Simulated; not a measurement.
# Simulated STM of W(100)-c(2x2)-S, hollow site, part 2 of 3

What would an STM show on W(100)-c(2x2)-S, hollow site at several biases?

Plane-wave DFT, PBEsol, built-in PAW (the session's first sound run).

So far, work function, upper face (eV): step 2 (relaxation) 3.96.

### 3. Band densities for the images

This step: plane-wave DFT, PBEsol, built-in PAW; Tersoff-Hamann images.

In the Tersoff-Hamann model the current follows the density of the states between the Fermi level and the bias, at the tip's place. That density is a faint tail, so the mesh is dense, empty bands are added and converged tightly, and narrow windows give the spectrum.

input.yaml

```yaml
crystal:
  lattice:
    - [4.4689148571, 0.0, 0.0]
    - [0.0, 4.4689148571, 0.0]
    - [0.0, 0.0, 24.8760385599]
  atoms:
    - { symbol: W, position: [0.0, 0.0, 0.3416942766] }
    - { symbol: W, position: [0.5, 0.5, 0.3416942766] }
    - { symbol: W, position: [0.0, 0.5, 0.4052092127] }
    - { symbol: W, position: [0.5, 0.0, 0.4052092127] }
    - { symbol: W, position: [0.0, 0.0, 0.4673095614] }
    - { symbol: W, position: [0.5, 0.5, 0.4673095614] }
    - { symbol: W, position: [0.0, 0.5, 0.5319616324] }
    - { symbol: W, position: [0.5, 0.0, 0.5295303137] }
    - { symbol: W, position: [0.0, 0.0, 0.591417512] }
    - { symbol: W, position: [0.5, 0.5, 0.591417512] }
    - { symbol: S, position: [0.5, 0.0, 0.6345999085] }
kpoints:
  mp_grid: { grid: [14, 14, 1] }
hamiltonian:
  xc: pbesol
scf:
  occupations: { method: fermi_dirac, width: 0.05 }
  convergence: { dr2_threshold: 1.0e-09 }
  n_extra_bands: 23
efield:
  axis: 3
  dipole_correction: true
  ramp_position: 0.97
  ramp_width: 0.06
output:
  band_densities:
    - { e_range: [-0.1, 0] }
    - { e_range: [-0.5, 0] }
    - { e_range: [-1.0, 0] }
    - { e_range: [0, 0.1] }
    - { e_range: [0, 0.5] }
    - { e_range: [0, 1.0] }
    - { e_range: [-2.0, -1.8] }
    - { e_range: [-1.8, -1.6] }
    - { e_range: [-1.6, -1.4] }
    - { e_range: [-1.4, -1.2] }
    - { e_range: [-1.2, -1.0] }
    - { e_range: [-1.0, -0.8] }
    - { e_range: [-0.8, -0.6] }
    - { e_range: [-0.6, -0.4] }
    - { e_range: [-0.4, -0.2] }
    - { e_range: [-0.2, 0.0] }
    - { e_range: [0.0, 0.2] }
    - { e_range: [0.2, 0.4] }
    - { e_range: [0.4, 0.6] }
    - { e_range: [0.6, 0.8] }
    - { e_range: [0.8, 1.0] }
    - { e_range: [1.0, 1.2] }
    - { e_range: [1.2, 1.4] }
    - { e_range: [1.4, 1.6] }
    - { e_range: [1.6, 1.8] }
    - { e_range: [1.8, 2.0] }
  band_residual_tolerance: 0.0001
  dos: { projected: true, e_range: [-5, 4] }
  write_potential: true
  write_density: true
  volumetric_format: npy
```

The run is started by

```sh
$ dft run input.yaml --threads 4 --pin off --max-ram 6144MiB --backend cpu --events-out ev --progress --plain --runs-dir out
```

Numbers of over 12 decimals in the logs are rounded to 6 here.

Output:

```text
[...]
Crystal: 11 atoms, lattice volume = 496.804 Å³
Basis set: ecut = 420 eV, 9795 PW (Γ)
Bands: 96, of which v1, the nominal top of the filled ones, is band 73 counted from 1 (72 counted from 0)
Symmetry: 8 space group operations
[...]
k-points: 36 of 196
[...]
SCF iter   1: F=—  HF=-103443.294470 eV  |F-HF|=—  |Δ(HF+E_count)|=         —  Δρ=6.73e-3  dr2=1.00e0  ethr=1.77e-3  p=0.059 e·Å  D=2.16e-2 V/Å  ΔV_dip=-0.54 eV  dr2_dipole=1.97e-1  V_vac-E_F(+/−)=3.87/4.41 eV  ⟨swp⟩=8.9  Hψ=16562  notcnv=0  defer=207
[...]
SCF iter  11: F=-103443.232708 eV  HF=-103443.232708 eV  |F-HF|=7.28e-11  |Δ(HF+E_count)|=   4.51e-9  Δρ=1.93e-7  dr2=3.55e-10  ethr=1.00e-12  p=0.054 e·Å  D=1.98e-2 V/Å  ΔV_dip=-0.49 eV  dr2_dipole=1.52e-11  V_vac-E_F(+/−)=3.92/4.41 eV  ⟨swp⟩=19.2  Hψ=15133  notcnv=0
SCF 1 converged in 11 iterations: F = -103443.232708 eV  dr2 = 3.55e-10
[...]
SCF converged after 11 iterations
Free energy (F): -103443.232708 eV
[...]
Internal energy: -103443.153422 eV  (E = F + TS)
E sigma→0 (E₀):  -103443.193065 eV
Entropy (-TS):   -0.079286 eV (-7.208 meV/atom)
Fermi energy:    4.864557 eV
Dipole field:    D = 0.019767 V/Å  (p = 0.054271 e·Å, saw-weighted, corrected)
Work function:   Φ+ = 3.9226 eV   Φ− = 4.4143 eV
[...]
--- Band table (eV; the first three rows and the last of 36) ---
  k-point 0: bands = [... 69 lower, 4.2860, 4.6168, 4.7344, 4.8126, 4.8126, 5.7819, 6.1037, 6.3082, ... 19 higher]
  k-point 1: bands = [... 69 lower, 4.3608, 4.3915, 4.6988, 4.8981, 5.0867, 5.7512, 6.0189, 6.1128, ... 19 higher]
  k-point 2: bands = [... 69 lower, 4.2646, 4.4196, 4.7024, 5.1591, 5.2899, 5.5969, 5.8451, 6.0437, ... 19 higher]
  k-point 35: bands = [... 69 lower, 4.1740, 4.4783, 4.6980, 4.7394, 4.8173, 4.8173, 5.5342, 5.6039, ... 19 higher]
--- Band densities, each state counted as filled ---
  window                                       electrons  max residual (eV)  cut levels
  e_range: [-0.1, 0]                            1.224490             5.5e-6           0
  e_range: [-0.5, 0]                            5.010204             5.5e-6           0
  e_range: [-1, 0]                              9.030612             5.5e-6           0
  e_range: [0, 0.1]                             0.408163             1.8e-5           0
  e_range: [0, 0.5]                             4.428571             4.9e-5           0
  e_range: [0, 1]                               9.173469             4.9e-5           0
  e_range: [-2, -1.8]                           2.285714             2.2e-6           0
  e_range: [-1.8, -1.6]                         1.918367             2.3e-6           0
  e_range: [-1.6, -1.4]                         2.122449             2.4e-6           0
  e_range: [-1.4, -1.2]                         1.010204             2.4e-6           0
  e_range: [-1.2, -1]                           2.051020             2.5e-6           0
  e_range: [-1, -0.8]                           1.897959             3.0e-6           0
  e_range: [-0.8, -0.6]                         1.377551             2.5e-6           0
  e_range: [-0.6, -0.4]                         1.744898             2.8e-6           0
  e_range: [-0.4, -0.2]                         1.632653             2.8e-6           0
  e_range: [-0.2, 0]                            2.377551             5.5e-6           0
  e_range: [0, 0.2]                             1.591837             4.3e-5           0
  e_range: [0.2, 0.4]                           2.142857             4.9e-5           0
  e_range: [0.4, 0.6]                           1.959184             3.3e-5           0
  e_range: [0.6, 0.8]                           1.540816             3.4e-5           0
  e_range: [0.8, 1]                             1.938776             3.5e-5           0
  e_range: [1, 1.2]                             2.295918             3.4e-5           0
  e_range: [1.2, 1.4]                           1.948980             3.3e-5           0
  e_range: [1.4, 1.6]                           2.785714             2.9e-5           0
  e_range: [1.6, 1.8]                           2.653061             3.5e-5           0
  e_range: [1.8, 2]                             3.357143             2.8e-5           0
```

Elapsed: 22 s, on 4 threads of AMD EPYC 9R45, shared host; peak memory 2.5 GiB; 85 s of CPU time.

Numbers from this step:

* energy at zero smearing: -103443.1931 eV
* work function, upper face: 3.923 eV
* work function, lower face: 4.414 eV
* dipole along the normal: 0.05427 e·Å
* decay constant at -0.1 V: 1.310 Å⁻¹
* decay constant at -0.5 V: 1.284 Å⁻¹
* decay constant at -1 V: 1.296 Å⁻¹
* decay constant at +0.1 V: 1.318 Å⁻¹
* decay constant at +0.5 V: 1.268 Å⁻¹
* decay constant at +1 V: 1.158 Å⁻¹
* step between the vacuum levels: -0.4917 eV

Tip height over the top atom over a1 and a2. Constant current at the density 1.299e-07 e/Å^3, sample bias +0.1 V.

Values in Å, 12 rows by 16 columns, each cell a mean:
```
4.55 4.54 4.53 4.50 4.47 4.44 4.42 4.40 4.40 4.41 4.43 4.45 4.48 4.51 4.54 4.55
4.54 4.54 4.52 4.50 4.48 4.45 4.44 4.42 4.42 4.43 4.44 4.46 4.49 4.51 4.53 4.54
4.53 4.52 4.52 4.50 4.49 4.48 4.47 4.46 4.46 4.47 4.47 4.48 4.50 4.51 4.52 4.53
4.51 4.51 4.51 4.51 4.50 4.50 4.50 4.50 4.50 4.50 4.50 4.50 4.51 4.51 4.51 4.51
4.50 4.50 4.51 4.51 4.52 4.53 4.53 4.54 4.54 4.54 4.53 4.52 4.52 4.51 4.51 4.50
4.50 4.50 4.51 4.52 4.53 4.54 4.55 4.55 4.55 4.55 4.54 4.53 4.52 4.51 4.50 4.50
4.50 4.50 4.51 4.51 4.52 4.53 4.54 4.55 4.55 4.55 4.54 4.53 4.52 4.51 4.50 4.50
4.51 4.51 4.51 4.51 4.51 4.52 4.52 4.53 4.53 4.53 4.52 4.52 4.51 4.51 4.51 4.51
4.52 4.52 4.51 4.51 4.50 4.49 4.49 4.49 4.49 4.49 4.49 4.49 4.50 4.51 4.52 4.52
4.53 4.53 4.52 4.50 4.48 4.47 4.46 4.45 4.45 4.45 4.46 4.47 4.49 4.51 4.52 4.53
4.55 4.54 4.52 4.50 4.47 4.45 4.43 4.41 4.41 4.42 4.43 4.46 4.49 4.51 4.53 4.55
4.56 4.55 4.53 4.50 4.47 4.44 4.41 4.40 4.39 4.40 4.42 4.45 4.48 4.51 4.54 4.55
```
Columns: a1 from 0 to 0.967; rows upwards: a2 from 0 to 0.967.

Tip height over the top atom over a1 and a2. Constant current at the density 1.178e-06 e/Å^3, sample bias +0.5 V.

Values in Å, 12 rows by 16 columns, each cell a mean:
```
4.55 4.54 4.52 4.50 4.48 4.46 4.45 4.44 4.44 4.44 4.45 4.47 4.49 4.51 4.53 4.54
4.54 4.53 4.52 4.50 4.48 4.47 4.46 4.45 4.45 4.45 4.46 4.47 4.49 4.51 4.52 4.53
4.52 4.52 4.51 4.50 4.49 4.48 4.48 4.48 4.48 4.48 4.48 4.48 4.49 4.50 4.51 4.52
4.51 4.50 4.50 4.50 4.50 4.50 4.50 4.51 4.51 4.50 4.50 4.50 4.50 4.50 4.50 4.50
4.49 4.49 4.50 4.50 4.51 4.52 4.53 4.53 4.53 4.53 4.52 4.52 4.51 4.50 4.50 4.49
4.49 4.49 4.50 4.51 4.52 4.53 4.54 4.55 4.55 4.54 4.54 4.52 4.51 4.50 4.49 4.49
4.49 4.49 4.50 4.51 4.52 4.53 4.54 4.54 4.54 4.54 4.53 4.52 4.51 4.50 4.49 4.49
4.50 4.50 4.50 4.50 4.51 4.51 4.52 4.52 4.52 4.52 4.52 4.51 4.50 4.50 4.50 4.50
4.51 4.51 4.50 4.50 4.49 4.49 4.49 4.49 4.49 4.49 4.49 4.49 4.50 4.50 4.51 4.51
4.53 4.52 4.51 4.50 4.49 4.48 4.47 4.47 4.47 4.47 4.47 4.48 4.49 4.50 4.52 4.52
4.54 4.53 4.52 4.50 4.48 4.46 4.45 4.45 4.45 4.45 4.46 4.47 4.49 4.51 4.53 4.54
4.55 4.54 4.52 4.50 4.48 4.46 4.45 4.44 4.44 4.44 4.45 4.47 4.49 4.51 4.53 4.55
```
Columns: a1 from 0 to 0.967; rows upwards: a2 from 0 to 0.967.

Tip height over the top atom over a1 and a2. Constant current at the density 1.998e-07 e/Å^3, sample bias -0.1 V.

Ten even steps from '_' (4.14 Å) to '@' (4.63 Å), each cell a mean:
```
####%%%%%%%%%%%%@@@@@@@@@@@@@@@@@@@@@@@@@@@@@@%%%%%%%%%%%%##
########%%%%%%%%%%@@@@@@@@@@@@@@@@@@@@@@@@@@%%%%%%%%%%######
############%%%%%%%%@@@@@@@@@@@@@@@@@@@@@@%%%%%%%%##########
********########%%%%%%%%@@@@@@@@@@@@@@%%%%%%%%########******
++++++********####%%%%%%%%@@@@@@@@@@%%%%%%%%####********++++
======++++++****######%%%%%%%%%%%%%%%%%%######****++++++====
------====++++****######%%%%%%%%%%%%%%######****++++====----
::::::----====++****######%%%%%%%%%%######****++====----::::
......::::--==++++****####%%%%%%%%%%####****++++==--::::....
______..::----==++****######%%%%%%######****++==----::..____
______..::::--==++****######%%%%%%######****++==--::::..____
______..::----==++****######%%%%%%######****++==----::..____
__......::--====++****######%%%%%%######****++====--::......
..::::::--====++****######%%%%%%%%%%######****++====--::::::
--------====++****######%%%%%%%%%%%%%%######****++====------
========++++****######%%%%%%%%%%%%%%%%%%######****++++======
++++++++******######%%%%%%%%@@@@@@%%%%%%%%######******++++++
**********######%%%%%%%%@@@@@@@@@@@@@@%%%%%%%%######********
##############%%%%%%%%@@@@@@@@@@@@@@@@@@%%%%%%%%############
##########%%%%%%%%@@@@@@@@@@@@@@@@@@@@@@@@@@%%%%%%%%########
####%%%%%%%%%%%%%%@@@@@@@@@@@@@@@@@@@@@@@@@@%%%%%%%%%%%%%%##
%%%%%%%%%%%%%%%%@@@@@@@@@@@@@@@@@@@@@@@@@@@@@@%%%%%%%%%%%%%%
```
Columns: a1 from 0 to 0.967; rows upwards: a2 from 0 to 0.967.

Tip height over the top atom over a1 and a2. Constant current at the density 8.149e-07 e/Å^3, sample bias -1 V.

Ten even steps from '_' (4.30 Å) to '@' (4.66 Å), each cell a mean:
```
====++++++****####%%%%@@@@@@@@@@@@@@@@@@%%%%####****++++++==
======++++****####%%%%%%@@@@@@@@@@@@@@%%%%%%####****++++====
========++++****####%%%%%%@@@@@@@@@@%%%%%%####****++++======
------====++++****######%%%%%%%%%%%%%%######****++++====----
--------====++++******######%%%%%%######******++++====------
::::::::----====++++******##########******++++====----::::::
......::::----====++++++**************++++++====----::::....
........::::::--======++++++++++++++++++======--::::::......
______......::::----====++++++++++++++====----::::......____
________....::::------======++++++======------::::....______
__________....::::----==================----::::....________
________....::::------==================------::::....______
________....::::----======++++++++++======----::::....______
____......::::----====++++++++++++++++++====----::::......__
......::::::----====++++**************++++====----::::::....
::::::::----====++++********######********++++====----::::::
::::------====++++****##################****++++====------::
------======++++**######%%%%%%%%%%%%%%######**++++======----
========++++++**######%%%%%%@@@@@@%%%%%%######**++++++======
======++++++****##%%%%%%@@@@@@@@@@@@@@%%%%%%##****++++++====
====++++++****####%%%%@@@@@@@@@@@@@@@@@@%%%%####****++++++==
====++++++****####%%%%@@@@@@@@@@@@@@@@@@%%%%####****++++++==
```
Columns: a1 from 0 to 0.967; rows upwards: a2 from 0 to 0.967.

Density over a1 and a2. Constant height 4.5 Å over the top atom, sample bias +0.1 V.

Ten even steps from '_' (0.94 × 1e-7 e/Å³) to '@' (1.51 × 1e-7 e/Å³), each cell a mean:
```
@@@@@@%%%%##**++==--::..______________..::--==++**##%%%%@@@@
@@@@@@%%%%##**++==--::....__________....::--==++**##%%%%@@@@
@@@@%%%%####**++==----::::..........::::----==++**####%%%%@@
%%%%%%%%##****++++==------::::::::::------==++++****##%%%%%%
%%%%######****++++++======----------======++++++****######%%
##########********++++++++++++++++++++++++++********########
####******************************************************##
****************##############################**************
************########%%%%%%%%%%@@%%%%%%%%%%########**********
************######%%%%%%@@@@@@@@@@@@@@%%%%%%######**********
************######%%%%@@@@@@@@@@@@@@@@@@%%%%######**********
************######%%%%@@@@@@@@@@@@@@@@@@%%%%######**********
************########%%%%%%@@@@@@@@@@%%%%%%########**********
**************##########%%%%%%%%%%%%%%##########************
************************************************************
########************++++++++++++++++++++++************######
##########******++++======================++++******########
%%%%%%####****++++====------::::::------====++++****####%%%%
@@%%%%%%####**++====--::::::......::::::--====++**####%%%%%%
@@@@@@%%####**++==--::::....______....::::--==++**####%%@@@@
@@@@@@%%%%##**++==--::....__________....::--==++**##%%%%@@@@
@@@@@@%%%%##**++==--::..______________..::--==++**##%%%%@@@@
```
Columns: a1 from 0 to 0.967; rows upwards: a2 from 0 to 0.967.

The local density of states 4 A over the top atom by energy, zero at the Fermi level; values in e/(Å³ eV):

```
energy (eV)  mean over the cell  over S (atom 11)  over W (atom 9)
      -1.90              6.8e-7            6.1e-7           6.7e-7
      -1.70              8.1e-7            6.8e-7           9.1e-7
      -1.50              1.0e-6            6.4e-7           9.4e-7
      -1.30              4.4e-7            6.9e-7           3.4e-7
      -1.10              1.3e-6            1.6e-6           1.1e-6
      -0.90              9.7e-7            1.6e-6           9.1e-7
      -0.70              6.9e-7            1.5e-6           5.9e-7
      -0.50              1.9e-6            3.5e-6           1.8e-6
      -0.30              4.6e-6            6.6e-6           4.0e-6
      -0.10              6.7e-6            1.2e-5           6.5e-6
      -0.05              7.4e-6            1.1e-5           8.2e-6
       0.05              4.9e-6            4.0e-6           5.8e-6
       0.10              7.4e-6            4.5e-6           1.0e-5
       0.30              1.1e-5            1.0e-5           1.3e-5
       0.50              6.9e-6            1.7e-5           5.0e-6
       0.70              5.8e-6            3.6e-6           6.5e-6
       0.90              1.6e-5            1.7e-5           1.6e-5
       1.10              2.2e-5            1.6e-5           2.5e-5
       1.30              2.5e-5            3.2e-5           2.5e-5
       1.50              2.0e-5            4.2e-5           1.6e-5
       1.70              8.0e-5            1.3e-4           7.4e-5
       1.90              7.2e-5            8.6e-5           7.2e-5
```

States from 0 to 0.5 eV. Table of planar mean of the window's density by height over the top atom:

```
height over the top atom (Å)  planar mean of the window's density (e/Å³)
                        1.50                                     0.00247
                        1.75                                     0.00132
                        2.00                                      7.0e-4
                        2.25                                      3.7e-4
                        2.50                                      1.9e-4
                        2.75                                      1.0e-4
                        3.00                                      5.4e-5
                        3.25                                      2.8e-5
                        3.50                                      1.5e-5
                        3.75                                      7.9e-6
                        4.00                                      4.2e-6
                        4.25                                      2.2e-6
                        4.50                                      1.2e-6
                        4.75                                      6.3e-7
                        5.00                                      3.4e-7
                        5.25                                      1.8e-7
                        5.50                                      1.0e-7
                        5.75                                      5.4e-8
                        6.00                                      3.0e-8
                        6.25                                      1.6e-8
                        6.50                                      9.1e-9
                        6.75                                      5.1e-9
                        7.00                                      2.9e-9
                        7.25                                      1.7e-9
```

Projected DOS per atom over height of the atomic layer and energy from the Fermi level. Layers: W2 W2 W2 W2 W2 S from below.

Values in states/eV, 22 rows by 6 columns, each cell a mean:
```
1.00 1.96 1.31 2.24 1.31 0.33
0.79 1.14 1.45 1.30 1.26 0.38
0.71 0.93 1.39 1.32 1.35 0.46
1.25 1.27 1.48 1.31 1.12 0.28
1.98 1.40 1.32 1.09 0.81 0.27
1.32 0.69 0.88 0.89 1.15 0.15
1.14 0.50 0.76 0.62 1.15 0.20
1.29 0.54 0.72 0.61 1.27 0.30
1.91 0.41 0.65 0.33 1.27 0.34
2.32 0.40 0.46 0.31 0.68 0.18
1.66 0.59 0.27 0.36 0.57 0.10
0.95 0.61 0.30 0.77 1.81 0.19
0.98 0.67 0.59 0.64 0.78 0.10
1.31 1.03 1.03 0.89 1.11 0.13
1.27 1.09 1.10 0.86 0.88 0.16
1.38 1.27 1.25 1.00 1.09 0.28
1.06 1.56 1.36 1.34 0.93 0.33
0.54 1.34 1.38 1.98 1.55 0.35
0.47 0.92 0.92 1.34 0.80 0.40
1.12 1.47 1.00 0.81 0.52 0.28
0.75 0.86 0.80 0.56 0.41 0.29
0.25 0.60 0.95 0.66 0.31 0.61
```
Columns: height of the atomic layer (Å) from 8.5 to 15.8 (not evenly spaced); rows upwards: energy from the Fermi level (eV) from -4.97 to 3.29.

(Continued in part 3 of 3.)

[Logs are printed without paths, hosts, clocks, repeated set-up lines and the standing remarks that a program may print on its own settings, such as how far it seeks lower states.]

[Hosts, paths, dates, database ids (printed as entryN), source tags and the programs' standing remarks are cut or masked in the printed files.]
